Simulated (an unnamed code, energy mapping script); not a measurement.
# CrTe in the zinc-blende structure: energy mapping under PBE+U (2.45 eV), part 3 of 3

How strongly do the moments of CrTe in the zinc-blende structure couple under PBE+U (2.45 eV)? The plan is to run several orders and fit a Heisenberg model.

PBE with U = 2.45 eV on Cr d, ortho-atomic projectors; plane waves, U on orthogonalised atomic orbitals unless named otherwise, collinear spin, no spin–orbit coupling.

So far. Step 9 (Run 6 (uncompensated ++−; cell C, 6 atoms)): The run ends ferrimagnetic, 138.13 meV a magnetic atom above the parallel order of its cell (energies taken at zero occupation width, not the printed F). Step 10 (Order 7: parallel, cell D of 6 atoms): The run ends ferromagnetic. For each magnetic atom its energy differs from the parallel run of the first cell by 0.33 meV, an error that one common reference would have brought in.

## (11) Uncompensated ++− start in cell D (6 atoms)

This order reverses 6.67 of the 12 neighbours at 4.52 Å, 2.67 of the 6 neighbours at 6.39 Å and 8 of the 24 neighbours at 7.83 Å, counted for an average magnetic atom.

input.yaml

```yaml
crystal:
  lattice:
    - [0.0, -3.195802808, -3.195802808]
    - [-6.391605616, 0.0, 0.0]
    - [3.195802808, 6.391605616, -3.195802808]
  atoms:
    - { symbol: Cr, position: [0.666666667, 0.666666667, 0.333333333], spin: 3.0 }
    - { symbol: Cr, position: [0.333333333, 0.333333333, 0.666666667], spin: 3.0 }
    - { symbol: Cr, position: [0.0, 0.0, 0.0], spin: -3.0 }
    - { symbol: Te, position: [0.166666667, 0.416666667, 0.333333333] }
    - { symbol: Te, position: [0.833333333, 0.083333333, 0.666666667] }
    - { symbol: Te, position: [0.5, 0.75, 0.0] }
magnetization:
  spin_polarized: true
kpoints:
  mp_grid: { grid: [9, 9, 9] }
hamiltonian:
  xc: pbe
  hubbard:
    sites:
      - { species: Cr, l: d, u_eff: 2.45 }
      - { site: 0, l: d, u_eff: 2.45, starting_ns: [{ spin: up, occupation_matrix: cr1_major }, { spin: down, occupation_matrix: cr1_minor }] }
      - { site: 1, l: d, u_eff: 2.45, starting_ns: [{ spin: up, occupation_matrix: cr1_major }, { spin: down, occupation_matrix: cr1_minor }] }
      - { site: 2, l: d, u_eff: 2.45, starting_ns: [{ spin: up, occupation_matrix: cr1_minor }, { spin: down, occupation_matrix: cr1_major }] }
    projectors: ortho-atomic
    occupation_matrices:
      cr1_major:
        matrix:
          - [0.971, 0.0, 0.0, 0.0, 0.0]
          - [0.0, 0.881, 0.0, 0.0, 0.0]
          - [0.0, 0.0, 0.881, 0.0, 0.0]
          - [0.0, 0.0, 0.0, 0.971, 0.0]
          - [0.0, 0.0, 0.0, 0.0, 0.881]
      cr1_minor:
        matrix:
          - [0.026, 0.0, 0.0, 0.0, 0.0]
          - [0.0, 0.067, 0.0, 0.0, 0.0]
          - [0.0, 0.0, 0.067, 0.0, 0.0]
          - [0.0, 0.0, 0.0, 0.026, 0.0]
          - [0.0, 0.0, 0.0, 0.0, 0.067]
scf:
  occupations: { method: fermi_dirac, width: 0.03 }
output:
  eigenvalues: true
```

Launch:

```console
dft run input.yaml --threads 4 --pin off --max-ram 8192MiB --backend cpu --events-out ev --progress --plain --runs-dir out
```

Numbers of over 12 decimals in the logs are rounded to 6 here.

What it wrote:

```text
[...]
Crystal: 6 atoms, lattice volume = 195.835 Å³
Basis set: ecut = 420 eV, 3795 PW (Γ)
Bands: 60, of which v1, the nominal top of the filled ones, is band 45 counted from 1 (44 counted from 0)
Symmetry: 4 space group operations
[...]
k-points: 125 of 729 (time reversal used)
[...]
Starting moments: Σ|m| = 9 μB on 3 of 6 sites
[...]
k-point 0 ↑: bands = [... 41 lower, 4.8197, 5.1063, 5.3433, 5.4509, 6.1781, 7.2161, 7.3129, 7.4561, ... 11 higher]
  k-point 1 ↑: bands = [... 41 lower, 4.8399, 5.1703, 5.3613, 5.3886, 6.2381, 7.1534, 7.1790, 7.4508, ... 11 higher]
  k-point 2 ↑: bands = [... 41 lower, 4.8555, 5.2538, 5.3422, 5.4219, 6.3652, 6.8419, 7.0704, 7.4365, ... 11 higher]
  k-point 124 ↓: bands = [... 41 lower, 5.8364, 6.0702, 6.1870, 9.2683, 9.5286, 9.7757, 9.8532, 9.9880, ... 11 higher]
Occupation matrices written to <dir>
[key lines of the parts left out:]
SCF converged after 19 iterations
Magnetization: 3.3717 μB (46.6858 up, 43.3142 down)
Free energy (F): -31068.793449 eV
Fermi energy:    6.355152 eV
```

Wall time 1.9 min (4 threads of Arm Neoverse V2, shared host); peak memory 2.4 GiB; 7.3 min of CPU time.

The run ends ferrimagnetic, 252.54 meV a magnetic atom above the parallel order of its cell (energies taken at zero occupation width, not the printed F).

## (12) Mapping onto a Heisenberg model

Each energy difference is a sum of couplings weighted by the pairs that the order reverses. A few near shells are fitted to the differences by least squares. Energies are those extrapolated to zero occupation width, not the free energies F.

Energies from the parallel order of the same cell:

| order | atoms | energy (meV a magnetic atom) | moments (μB) | moments kept as typed | opposed neighbours at 4.52, 6.39, 7.83 Å |
| --- | --- | --- | --- | --- | --- |
| parallel in cell A | 4 | 0.00 | 3.89 | yes | 0, 0, 0 |
| compensated +− in cell A | 4 | 219.07 | 3.86 | yes | 6, 6, 12 |
| parallel in cell B | 4 | 0.00 | 3.89 | yes | 0, 0, 0 |
| compensated +− in cell B | 4 | 291.31 | 3.86 | yes | 8, 0, 16 |
| parallel in cell C | 6 | 0.00 | 3.89 | yes | 0, 0, 0 |
| uncompensated ++− in cell C | 6 | 138.13 | 3.86 to 3.88 | yes | 4, 4, 12 |
| parallel in cell D | 6 | 0.00 | 3.89 | yes | 0, 0, 0 |
| uncompensated ++− in cell D | 6 | 252.54 | 3.82 to 3.93 | yes | 6.67, 2.67, 8 |

The Heisenberg fit (each pair counts twice, positive J is ferromagnetic):

| pair | distance (Å) | neighbours | J (meV) |
| --- | --- | --- | --- |
| Cr–Cr | 4.52 | 12 | 20.1 |
| Cr–Cr | 6.39 | 6 | 0.0316 |
| Cr–Cr | 7.83 | 24 | -0.930 |

Adding the shell at 9.04 Å gives 20, 0.049, -0.95 and -0.043 meV and a mean-field temperature of 1689 K, an exact solve that tests nothing.

The script's first fit left out a shell that the energies need; these couplings, and the temperatures drawn from them, were computed anew from the same energies.

In mean field these couplings order at 1691 K, at q = 0 (the pattern repeats with the chemical cell).

## (13) Ordering temperature by Monte Carlo

Mean field ignores fluctuations and overstates the ordering temperature, so the model is also sampled. The heat capacity peaks where order sets in.

Classical unit spins with these couplings on 8×8×4 copies of a cell that holds the lowest order (512 spins), heat-bath sweeps, cooled from random directions, 300 sweeps to settle and 900 measured at each temperature.

| T (K) | order along the lowest pattern | net moment | heat capacity (k_B a spin) |
| --- | --- | --- | --- |
| 203 | 0.95 | 0.95 | 1.00 |
| 377 | 0.90 | 0.90 | 1.01 |
| 552 | 0.84 | 0.84 | 1.04 |
| 726 | 0.78 | 0.78 | 1.33 |
| 901 | 0.70 | 0.70 | 1.53 |
| 1075 | 0.60 | 0.60 | 1.59 |
| 1162 | 0.52 | 0.52 | 2.14 |
| 1250 | 0.42 | 0.42 | 2.03 |
| 1337 | 0.27 | 0.27 | 1.72 |
| 1511 | 0.14 | 0.14 | 0.70 |
| 1686 | 0.11 | 0.11 | 0.49 |
| 1860 | 0.09 | 0.09 | 0.31 |

The smoothed heat capacity peaks at 1208 K.

## (14) What came out

```yaml
lowest_order_tried: parallel
largest_fitted_value_cr_cr_at_4p52_a: 20.1 meV
ordering_temperature_mean_field: 1691 K
heat_capacity_peak_monte_carlo: 1208 K
```

Of the orders tried, CrTe in the zinc-blende structure prefers parallel moments under PBE+U (2.45 eV), and the heat capacity of the fitted model peaks near 1208 K (Monte Carlo, classical spins). The largest fitted coupling is the Cr–Cr pair at 4.52 Å, ferromagnetic at 20 meV, across a ligand at about 109°. The orders also reverse pairs at 9.04 Å, which are not fitted, so the fitted values hold their part too. With 4 differences for 3 couplings the fit misses by 0.29 meV at most, a small part of the spread. In the fitted orders moments change by up to 1.8 % against the parallel run of the same cell, so their size stays put. Every order is gapless on its mesh at this level. In a metal exchange reaches farther, and a short model of fixed moments is less apt. Monte Carlo puts the peak at 0.71 of the mean-field temperature, since mean field leaves out fluctuations. In tests on simple cubic and body-centred models such peaks lay 5 to 6 % under the bulk value. The parallel order holds 4 μB a magnetic atom, spin 2; the common factor (S+1)/S would raise the classical 1208 K to 1811 K, a correction that often overshoots. The cell was built from a prototype and relaxed; a distortion that needs a larger cell, or another structure that the compound may prefer, is not captured.

[Logs and program files are shortened in this print: banners, set-up blocks, solver, clock and traceback lines can be left out without a mark of their own.]

[Logs are printed without paths, hosts, clocks, repeated set-up lines and the standing remarks that a program may print on its own settings, such as how far it seeks lower states.]

[Hosts, paths, dates, database ids (printed as entryN), source tags and the programs' standing remarks are cut or masked in the printed files.]

[Where a cell is said to come from a database of computed structures, the database is the Materials Project.]
